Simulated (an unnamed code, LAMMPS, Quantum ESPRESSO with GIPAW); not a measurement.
# From 29Si NMR to local structure in P2Si3Na8O15

The model is a phosphosilicate glass of 28 atoms, P2Si3Na8O15, relaxed by DFT. Its 29Si parameters were calculated by GIPAW (PBE, shifts against TMS).

Simulated spectrum: 29Si MAS at 30 kHz, 23.5 T (198.9 MHz), lines broadened by 4 ppm; rigid lattice, with dipolar and J couplings left out.

δ (ppm), intensity and a bar:
```
      112       0.00 
      101       0.00 
       90       0.00 
       79       0.00 
       69       0.00 
       58       0.00 
       47       0.00 
       36       0.00 
       25       0.00 
       15       0.00 
        4       0.00 
       -7       0.00 
      -18       0.00 
      -29       0.00 
      -39       0.00 
      -50       0.00 
      -61       0.02 #
      -68       0.95 ############################
      -72       0.11 ###
      -82       0.24 #######
      -85       0.93 ############################
      -93       0.02 #
     -103       1.00 ##############################
     -104       0.90 ###########################
     -115       0.01 
     -126       0.00 
     -136       0.00 
     -147       0.00 
     -158       0.00 
     -169       0.00 
     -180       0.00 
     -190       0.00 
     -201       0.00 
     -212       0.00 
     -223       0.00 
     -234       0.01 
     -244       0.00 
     -255       0.00 
     -265       0.00
```

Well-separated maxima, weaker and overlapping ones left out (ppm: height): -68: 0.95, -85: 0.93, -103: 1.00. Spinning sidebands lie 151 ppm apart.

| line | δ_iso (ppm) | span on the shift scale (ppm) |
| --- | --- | --- |
| 1 | -67.8 | 113.9 |
| 2 | -85.5 | 149.8 |
| 3 | -103.3 | 58.4 |

Which structural unit stands behind each line?

In the model: Q1: line 1; Q2: line 2; Q4: line 3. The classes stand apart in shift.

| atom | surroundings | further | mean bond (Å) | bridge angle (°) | δ_iso (ppm) |
| --- | --- | --- | --- | --- | --- |
| Si5 | Q1 | next 1 Si | 1.664 | 126 | -67.8 |
| Si3 | Q2 | next 1 P, 1 Si | 1.658 | 149 | -85.5 |
| Si4 | Q4 | next 2 P, 2 Si | 1.644 | 139 | -103.3 |

The mean 29Si shift falls with the number of bridging anions, by 9 to 18 ppm per bridge from Q1 to Q4, the order on which Qn assignments rest, though with so few atoms angles weigh in as well. The shares of structural units belong to this one small cell, cooled at 50 K/ps, and are not those of a real glass. The k mesh (2×2×2, shifted) is coarse and was not converged for this cell. The reference line of 29Si has a scatter of 1.4 ppm.

Measured cost of this study's runs, whether or not they are used above (PBE, Na8Si3P2O15, 28 atoms, k-mesh 2×2×2, cutoff 70 Ry), all on 4 MPI ranks of Arm Neoverse V1, shared host:

| program | run | wall time |
| --- | --- | --- |
| Quantum ESPRESSO | SCF | 8.6 min |
| Quantum ESPRESSO's gipaw.x | NMR shieldings | 1.5 h |

Each time is that of one step. Some steps read the files of earlier runs, which need not all be listed here.

[Logs are printed without paths, hosts, clocks, repeated set-up lines and the standing remarks that a program may print on its own settings, such as how far it seeks lower states.]

[Hosts, paths, dates, database ids (printed as entryN), source tags and the programs' standing remarks are cut or masked in the printed files.]

[Where a shifted k mesh is named, it is that of the shielding runs; field gradients and relaxations by the unnamed code can have run on the unshifted mesh.]

[This study's Quantum ESPRESSO runs used a patched development version (8.0dev).]
